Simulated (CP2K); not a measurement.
The N K edge of oxamide was computed by TDDFT (CP2K XAS_TDP, aug-cc-pVDZ, TDA) at these levels: PBE0, PBEh(45%) and PBEh(45%) + GW2X. The first three lines of N1 (bonded to C and 2 H) with a strength over 0.0015, energy in eV and strength:

```csv
run,first,second,third
1,402.38 (0.018),404.31 (0.008),405.28 (0.023)
2,389.45 (0.013),391.37 (0.004),392.10 (0.003)
3,396.95 (0.018),398.88 (0.008),399.86 (0.023)
```

Which run is which?

Run 1: PBEh(45%) + GW2X (45 % exact exchange). Run 2: PBE0 (25 % exact exchange). Run 3: PBEh(45%) (45 % exact exchange). Self-interaction lifts the core level, so the uncorrected lines rise with the share of exact exchange. The GW2X run keeps the spacings of its parent: 1.93 eV between the first two lines in run 1, 1.93 eV in run 3. Its shift is +5.43 eV, since the Kohn–Sham level at this share of exchange lies that far above the quasiparticle level.

Measured cost of the runs behind these results (CP2K, core-level spectrum, C2H4N2O2, 10 atoms, basis aug-cc-pVDZ), all on 2 threads of Arm Neoverse V2, shared host:

| level | runs | wall time |
| --- | --- | --- |
| PBEh(45%), all-electron | 2 | 19 to 64 s each |
| PBE0, all-electron | 1 | 60 s |

[Banner, clock and machine lines of the logs are left out without a mark of their own.]

[Logs are printed without paths, hosts, clocks, repeated set-up lines and the standing remarks that a program may print on its own settings, such as how far it seeks lower states.]

[Hosts, paths, dates, database ids (printed as entryN), source tags and the programs' standing remarks are cut or masked in the printed files.]
